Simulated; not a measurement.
# SiPb2 (model cell, started as cuprite): a soft mode frozen in, part 2 of 3

Wanted: the energy along a soft mode of SiPb2 (model cell, started as cuprite) and the structure at the end.

DFT PBE, scalar-relativistic, plane waves, PAW.

So far, highest frequency on the path or at a solved wavevector (cm⁻¹): step 2 (phonons on a q mesh) 262. Also lowest frequency on the path (cm⁻¹): step 2 -67.9.

The structure was built from a prototype and need not be the compound's stable phase.

## Step 6: Relaxation from the frozen mode

Starting from the lowest point found, all atoms and the cell are let go, so that strain and other modes of the same symmetry can join in.

input.yaml reads:

```yaml
crystal:
  lattice:
    - [6.1481006399, 0.0, 0.0]
    - [0.0, 6.1481006399, 0.0]
    - [0.0, 0.0, 6.1481006399]
  atoms:
    - { symbol: Si, position: [-0.0975911156, 0.0, 0.0] }
    - { symbol: Si, position: [0.4024088844, 0.5, 0.5] }
    - { symbol: Pb, position: [0.2566140118, 0.2105342638, 0.2105342638] }
    - { symbol: Pb, position: [0.7566140118, 0.7105342638, 0.2894657362] }
    - { symbol: Pb, position: [0.7566140118, 0.2894657362, 0.7105342638] }
    - { symbol: Pb, position: [0.2566140118, 0.7894657362, 0.7894657362] }
kpoints:
  mp_grid: { grid: [6, 6, 6] }
hamiltonian:
  xc: pbe
scf:
  occupations: { method: methfessel_paxton, width: 0.2 }
output:
  forces: true
  stress: true
  eigenvalues: true
relax:
  adjacent_minimum: "off"
  f_tol: 0.002
  max_steps: 120
  cell: { stress_tol: 0.03 }
```

Command:

```
$ dft run input.yaml --threads 8 --pin off --max-ram 14336MiB --backend cpu --events-out ev --progress --plain --runs-dir out
```

Numbers of over 12 decimals in the logs are rounded to 6 here.

Log:

```text
[...]
Crystal: 6 atoms, lattice volume = 232.393 Å³
Basis set: ecut = 420 eV, 4553 PW (Γ), exchange–correlation on 90×90×90 points (8 copies of the dense FFT grid, shifted against one another)
Bands: 39, of which v1, the nominal top of the filled ones, is band 32 counted from 1 (31 counted from 0)
Symmetry: 8 space group operations
[...]
k-points: 40 of 216 (time reversal used)
[...]
SCF iter   1: F=—  HF=-48892.818950 eV  |F-HF|=—  |Δ(HF+E_count)|=         —  Δρ=2.25e-3  dr2=2.62e-2  ethr=1.77e-3  ⟨swp⟩=9.0  Hψ=7342  notcnv=0
[...]
SCF iter   7: F=-48892.817547 eV  HF=-48892.817547 eV  |F-HF|=2.05e-8  |Δ(HF+E_count)|=   3.37e-7  S|Δr|=    0.00e0  Δρ=3.82e-6  dr2=6.59e-8  ethr=1.56e-10  ⟨swp⟩=10.6  Hψ=8106  notcnv=0
SCF 1 converged in 7 iterations: F = -48892.817547 eV  dr2 = 6.59e-8
[...]
relax step   1: F+E_penalty+E_count = -48892.81754672 eV  Δ(F+E_penalty+E_count) = +0.000e0 eV  max|allowed force component| = 2.816e-1 eV/Å  Δτ_max = 0.0000 Å  P = -1.607 GPa  Ω = 232.393 Å³  (7 SCF iters, dr2 threshold 1.00e-7 eV, accepted)
Crystal: 6 atoms, lattice volume = 212.185 Å³
Basis set: ecut = 420 eV, 4111 PW (Γ), exchange–correlation on 90×90×90 points (8 copies of the dense FFT grid, shifted against one another)
[...]
SCF iter   6: F=-48893.206008 eV  HF=-48893.206008 eV  |F-HF|=1.20e-7  |Δ(HF+E_count)|=   2.55e-6  S|Δr|=    0.00e0  Δρ=1.29e-5  dr2=5.95e-7  ethr=9.37e-10  ⟨swp⟩=7.1  Hψ=8294  notcnv=0
SCF 2 converged in 6 iterations: F = -48893.206008 eV  dr2 = 5.95e-7
[...]
relax step   2: F+E_penalty+E_count = -48893.20600824 eV  Δ(F+E_penalty+E_count) = -3.885e-1 eV  max|allowed force component| = 5.877e-1 eV/Å  Δτ_max = 0.1607 Å  P = -0.385 GPa  Ω = 212.185 Å³  energy of the carried Pulay correction = +1.980e-3 eV  (6 SCF iters, dr2 threshold 6.00e-7 eV, accepted)
Crystal: 6 atoms, lattice volume = 202.712 Å³
Basis set: ecut = 420 eV, 3983 PW (Γ), exchange–correlation on 90×90×90 points (8 copies of the dense FFT grid, shifted against one another)
[...]
SCF iter   6: F=-48893.563097 eV  HF=-48893.563097 eV  |F-HF|=6.26e-9  |Δ(HF+E_count)|=   6.25e-7  S|Δr|=    0.00e0  Δρ=5.82e-6  dr2=1.34e-7  ethr=9.37e-10  ⟨swp⟩=8.2  Hψ=7142  notcnv=0
SCF 3 converged in 6 iterations: F = -48893.563097 eV  dr2 = 1.34e-7
relax step   3: F+E_penalty+E_count = -48893.56309699 eV  Δ(F+E_penalty+E_count) = -3.571e-1 eV  max|allowed force component| = 6.531e-1 eV/Å  Δτ_max = 0.1310 Å  P = +0.013 GPa  Ω = 202.712 Å³  energy of the carried Pulay correction = +2.972e-3 eV  (6 SCF iters, dr2 threshold 6.00e-7 eV, accepted)
[... from here on, the SCF cycles and remarks between the steps are left out ...]
relax step   4: F+E_penalty+E_count = -48893.96290021 eV  Δ(F+E_penalty+E_count) = -3.998e-1 eV  max|allowed force component| = 6.078e-1 eV/Å  Δτ_max = 0.1339 Å  P = +0.363 GPa  Ω = 194.596 Å³  energy of the carried Pulay correction = +3.857e-3 eV  (6 SCF iters, dr2 threshold 6.00e-7 eV, accepted)
relax step   5: F+E_penalty+E_count = -48894.33995633 eV  Δ(F+E_penalty+E_count) = -3.771e-1 eV  max|allowed force component| = 2.975e-1 eV/Å  Δτ_max = 0.1440 Å  P = +0.443 GPa  Ω = 189.948 Å³  energy of the carried Pulay correction = +4.379e-3 eV  (6 SCF iters, dr2 threshold 6.00e-7 eV, accepted)
relax step   6: F+E_penalty+E_count = -48894.50902327 eV  Δ(F+E_penalty+E_count) = -1.691e-1 eV  max|allowed force component| = 7.408e-2 eV/Å  Δτ_max = 0.0675 Å  P = +0.066 GPa  Ω = 191.569 Å³  energy of the carried Pulay correction = +4.195e-3 eV  (6 SCF iters, dr2 threshold 6.00e-7 eV, accepted)
relax step   7: F+E_penalty+E_count = -48894.56685357 eV  Δ(F+E_penalty+E_count) = -5.783e-2 eV  max|allowed force component| = 1.455e-1 eV/Å  Δτ_max = 0.0987 Å  P = -0.880 GPa  Ω = 196.349 Å³  energy of the carried Pulay correction = +3.663e-3 eV  (5 SCF iters, dr2 threshold 6.00e-7 eV, accepted)
relax step   8: F+E_penalty+E_count = -48894.56249136 eV  Δ(F+E_penalty+E_count) = +4.362e-3 eV  max|allowed force component| = 2.411e-1 eV/Å  Δτ_max = 0.0594 Å  P = +0.892 GPa  Ω = 187.991 Å³  energy of the carried Pulay correction = +4.602e-3 eV  (6 SCF iters, dr2 threshold 6.00e-7 eV, rejected (line search))
relax step   9: F+E_penalty+E_count = -48894.59598814 eV  Δ(F+E_penalty+E_count) = -2.913e-2 eV  max|allowed force component| = 4.151e-2 eV/Å  Δτ_max = 0.0295 Å  P = -0.344 GPa  Ω = 193.416 Å³  energy of the carried Pulay correction = +3.988e-3 eV  (10 SCF iters, accepted)
relax step  10: F+E_penalty+E_count = -48894.60014297 eV  Δ(F+E_penalty+E_count) = -4.155e-3 eV  max|allowed force component| = 1.138e-3 eV/Å  Δτ_max = 0.0131 Å  P = -0.010 GPa  Ω = 191.672 Å³  energy of the carried Pulay correction = +4.184e-3 eV  (5 SCF iters, dr2 threshold 3.74e-7 eV, accepted)
relax step  11: F+E_penalty+E_count = -48894.60097756 eV  Δ(F+E_penalty+E_count) = -8.346e-4 eV  max|allowed force component| = 1.050e-3 eV/Å  Δτ_max = 0.0000 Å  P = -0.009 GPa  Ω = 191.672 Å³  stress off target by 4.47e-2 GPa  SCF on the basis re-selected at this cell (its energy is not comparable with the rows above)  (6 SCF iters)
relax step  12: F+E_penalty+E_count = -48894.60102199 eV  Δ(F+E_penalty+E_count) = -4.443e-5 eV  max|allowed force component| = 2.728e-4 eV/Å  Δτ_max = 0.0008 Å  P = -0.002 GPa  Ω = 191.638 Å³  energy of the carried Pulay correction = +3.939e-6 eV  (5 SCF iters, dr2 threshold 4.99e-9 eV, accepted)
[...]
SCF iter   5: F=-48894.601017 eV  HF=-48894.601017 eV  |F-HF|=2.91e-11  |Δ(HF+E_count)|=  2.04e-10  S|Δr|=    0.00e0  Δρ=2.76e-8  dr2=1.49e-12  ethr=1.00e-12  ⟨swp⟩=9.2  Hψ=7703  notcnv=0
SCF 13 converged in 5 iterations: F = -48894.601017 eV  dr2 = 1.49e-12
relax step  13: F+E_penalty+E_count = -48894.60101740 eV  Δ(F+E_penalty+E_count) = +4.595e-6 eV  max|allowed force component| = 2.724e-4 eV/Å  Δτ_max = 0.0000 Å  P = -0.002 GPa  Ω = 191.638 Å³  stress off target by 5.96e-3 GPa  SCF on the basis re-selected at this cell (its energy is not comparable with the rows above)  (5 SCF iters)
basis re-selected at this cell: Δ(F+E_penalty+E_count) = +4.595e-6 eV, ΔP = -0.000 GPa vs the last step (what re-selecting the basis moved, of the pressure what is left beyond the Pulay correction that the steps carried, after the strain that the cell walked since its last selection, with what the two solves' SCF thresholds leave and, on support functions, any second-order correction that the steps lacked; it is no m [...]
SCF converged after 5 iterations
[...]
Free energy (F): -48894.601017 eV
[...]
Internal energy: -48894.596078 eV  (E = F + TS)
E sigma→0 (E₀):  -48894.599782 eV
Entropy (-TS):   -0.004940 eV (-0.823 meV/atom)
Fermi energy:    7.656554 eV
[...]
--- Forces (eV/Å), atoms counted from 1 ---
  atom   1  Si     0.00003781    -0.00000000     0.00000000
  atom   2  Si     0.00003781    -0.00000000    -0.00000000
  atom   3  Pb    -0.00001884     0.00027244     0.00027244
  atom   4  Pb    -0.00001884     0.00027244    -0.00027244
  atom   5  Pb    -0.00001884    -0.00027244     0.00027244
  atom   6  Pb    -0.00001884    -0.00027244    -0.00027244
  max |Σ_I F_I| component: 2.51e-7 eV/Å
--- Stress (GPa, compression-positive) ---
       -0.005962      -0.000000       0.000000
       -0.000000      -0.000691       0.000000
        0.000000       0.000000      -0.000691
  P = ⅓ Tr σ = -0.0024 GPa (-0.024 kbar)
--- Band table (eV; the first three rows and the last of 40) ---
  k-point 0: bands = [... 28 lower, 5.2164, 5.3463, 7.2357, 8.2187, 8.9211, 9.2053, 9.2053, 9.6788, ... 3 higher]
  k-point 1: bands = [... 28 lower, 5.4747, 5.6291, 7.0165, 8.0216, 8.9285, 9.2775, 9.3650, 9.7104, ... 3 higher]
  k-point 2: bands = [... 28 lower, 6.1562, 6.1840, 6.5535, 7.7781, 8.6189, 8.7830, 9.4627, 9.6102, ... 3 higher]
  k-point 39: bands = [... 28 lower, 6.5416, 6.5416, 6.6282, 6.6282, 8.4962, 8.4962, 9.3232, 9.3232, ... 3 higher]
--- Relaxed structure (11 steps of the walk, 10 accepted, 2 SCFs on fresh bases) ---
  F+E_penalty+E_count = -48894.60101740 eV   max|allowed force component| = 2.724e-4 eV/Å   (the final SCF, on the basis selected at the relaxed cell)
  cell:  # Å, volume = 191.6378 Å³
    - [4.360338, 0, 0.0]
    - [0, 6.629495, 0.0]
    - [0.0, 0.0, 6.629495]
  atoms:
    - { symbol: Si, position: [-0.194789, -1.928065990914064e-18, -2.8215599867034956e-19] }
    - { symbol: Si, position: [0.305211, 0.500000, 0.500000] }
    - { symbol: Pb, position: [0.305213, 0.199089, 0.199089] }
    - { symbol: Pb, position: [0.805213, 0.699089, 0.300911] }
    - { symbol: Pb, position: [0.805213, 0.300911, 0.699089] }
    - { symbol: Pb, position: [0.305213, 0.800911, 0.800911] }
```

Run time: 1.8 min. Hardware: 8 threads of Arm Neoverse N1, shared host; peak memory 0.9 GiB.

The steps of the relaxation:

```csv
step,energy less that of the first step (eV),largest force component (eV/Å),pressure (GPa),volume (Å³)
1,0.0000,0.2816,-1.61,232.39
2,-0.3885,0.5877,-0.38,212.18
3,-0.7455,0.6531,0.01,202.71
4,-1.1454,0.6078,0.36,194.60
5,-1.5224,0.2975,0.44,189.95
6,-1.6915,0.0741,0.07,191.57
7,-1.7493,0.1455,-0.88,196.35
8,-1.7449,0.2411,0.89,187.99
9,-1.7784,0.0415,-0.34,193.42
10,-1.7826,0.0011,-0.01,191.67
11*,-1.7834,0.0010,-0.01,191.67
12,-1.7835,0.0003,0.00,191.64
13*,-1.7835,0.0003,0.00,191.64
```

Relaxation steps marked * repeat the geometry before them on a plane-wave basis chosen anew for their cell, so energy and pressure can jump there. Relaxation step 8 was tried and not accepted.

The run keeps the 8 symmetry operations that it works with, so distortions that break them were not tested.

```csv
cell as run,before,after,change
a (Å),6.148,4.360,-29.1 %
b (Å),6.148,6.629,+7.8 %
c (Å),6.148,6.629,+7.8 %
volume (Å³/atom),38.73,31.94,-17.5 %
```

The atoms that moved most (Å, as changes of fractional coordinates times the final cell):

```csv
atom,dx,dy,dz,length
Si1,-0.424,0.000,0.000,0.424
Si2,-0.424,0.000,0.000,0.424
Pb3,0.212,-0.076,-0.076,0.238
Pb4,0.212,-0.076,0.076,0.238
Pb5,0.212,0.076,-0.076,0.238
Pb6,0.212,0.076,0.076,0.238
```

The relaxed structure:

```cif
data_structure
_symmetry_space_group_name_H-M 'P 1'
_symmetry_Int_Tables_number 1
_cell_length_a 4.3603
_cell_length_b 6.6295
_cell_length_c 6.6295
_cell_angle_alpha 90.000
_cell_angle_beta 90.000
_cell_angle_gamma 90.000
_cell_volume 191.64
loop_
_atom_site_label
_atom_site_type_symbol
_atom_site_fract_x
_atom_site_fract_y
_atom_site_fract_z
_atom_site_occupancy
Si1 Si 0.80521 0.00000 0.00000 1
Si2 Si 0.30521 0.50000 0.50000 1
Pb3 Pb 0.30521 0.19909 0.19909 1
Pb4 Pb 0.80521 0.69909 0.30091 1
Pb5 Pb 0.80521 0.30091 0.69909 1
Pb6 Pb 0.30521 0.80091 0.80091 1
```

Numbers from this step:

* pressure: -0.002448 GPa
* volume per atom: 31.94 Å³

The distorted start has space group P4_2nm; the relaxation ends in P4_2/mnm.

## Step 7: The new phase in its own primitive cell

The relaxed structure is symmetrised, reduced to its primitive cell and relaxed tightly, as its phonons need.

input.yaml reads:

```yaml
crystal:
  lattice:
    - [6.6294953919, 0.0, 0.0]
    - [0.0, 6.6294953919, 0.0]
    - [0.0, 0.0, 4.3603383929]
  atoms:
    - { symbol: Si, position: [0.0, 0.0, 0.5] }
    - { symbol: Si, position: [0.5, 0.5, 0.0] }
    - { symbol: Pb, position: [0.1990886302, 0.1990886302, 0.0] }
    - { symbol: Pb, position: [0.6990886302, 0.3009113698, 0.5] }
    - { symbol: Pb, position: [0.3009113698, 0.6990886302, 0.5] }
    - { symbol: Pb, position: [0.8009113698, 0.8009113698, 0.0] }
kpoints:
  mp_grid: { grid: [6, 6, 8] }
hamiltonian:
  xc: pbe
scf:
  occupations: { method: methfessel_paxton, width: 0.2 }
output:
  forces: true
  stress: true
  eigenvalues: true
relax:
  adjacent_minimum: "off"
  f_tol: 0.001
  max_steps: 60
  cell: { stress_tol: 0.01 }
```

Log:

```text
[...]
Crystal: 6 atoms, lattice volume = 191.638 Å³
Basis set: ecut = 420 eV, 3743 PW (Γ), exchange–correlation on 90×90×60 points (8 copies of the dense FFT grid, shifted against one another)
Bands: 39, of which v1, the nominal top of the filled ones, is band 32 counted from 1 (31 counted from 0)
Symmetry: 16 space group operations
[...]
k-points: 50 of 288
[...]
cell:  # Å, volume = 191.7469 Å³
    - [6.714869, 0, 0.0]
    - [0, 6.714869, 0.0]
    - [0.0, 0.0, 4.252588]
  atoms:
    - { symbol: Si, position: [0, -1.3628515550497206e-19, 0.5] }
    - { symbol: Si, position: [0.5, 0.5, 0.0] }
    - { symbol: Pb, position: [0.202060, 0.202060, 0.0] }
    - { symbol: Pb, position: [0.702060, 0.297940, 0.5] }
    - { symbol: Pb, position: [0.297940, 0.702060, 0.5] }
    - { symbol: Pb, position: [0.797940, 0.797940, 0.0] }
[key lines of the parts left out:]
SCF converged after 6 iterations
Free energy (F): -48894.615592 eV
Fermi energy:    7.715180 eV
P = ⅓ Tr σ = -0.0017 GPa (-0.017 kbar)
```

Wall time 36 s (8 threads); peak memory 0.87 GiB; 4.6 min of CPU time.

The steps of the relaxation:

```csv
step,energy less that of the first step (eV),largest force component (eV/Å),pressure (GPa),volume (Å³)
1,0.0000,0.0363,0.15,191.64
2,-0.0099,0.0314,-0.14,192.62
3,-0.0124,0.0306,-0.09,192.18
4,-0.0135,0.0034,0.00,191.73
5,-0.0136,0.0003,0.00,191.75
6*,-0.0136,0.0003,0.00,191.75
```

Relaxation steps marked * repeat the geometry before them on a plane-wave basis chosen anew for their cell, so energy and pressure can jump there.

The run keeps the 16 symmetry operations that it works with, so distortions that break them were not tested.

```csv
"conventional cell, symmetrised",before,after,change
a (Å),6.629,6.715,+1.3 %
b (Å),6.629,6.715,+1.3 %
c (Å),4.360,4.253,-2.5 %
volume (Å³/atom),31.94,31.96,+0.1 %
```

The atoms that moved most (Å, as changes of fractional coordinates times the final cell):

```csv
atom,dx,dy,dz,length
Pb4,0.020,-0.020,0.000,0.028
Pb5,-0.020,0.020,0.000,0.028
Pb6,-0.020,-0.020,0.000,0.028
Pb3,0.020,0.020,0.000,0.028
```

Final coordinates:

```xyz
6
Lattice="6.7149 0.0000 0.0000 0.0000 6.7149 0.0000 0.0000 0.0000 4.2526" Properties=species:S:1:pos:R:3 pbc="T T T"
Si    0.0000    0.0000    2.1263
Si    3.3574    3.3574    0.0000
Pb    1.3568    1.3568    0.0000
Pb    4.7142    2.0006    2.1263
Pb    2.0006    4.7142    2.1263
Pb    5.3581    5.3581    0.0000
```

Numbers from this step:

| Property | Result |
| --- | --- |
| pressure | -0.001673 GPa |
| volume per atom | 31.96 Å³ |

The largest force component left is 0.32 meV/Å and the pressure is -0.002 GPa, within the tolerances set. The cell now holds 31.96 Å³/atom.

(Part 2 of 3 ends here.)

[Logs are printed without paths, hosts, clocks, repeated set-up lines and the standing remarks that a program may print on its own settings, such as how far it seeks lower states.]

[Hosts, paths, dates, database ids (printed as entryN), source tags and the programs' standing remarks are cut or masked in the printed files.]
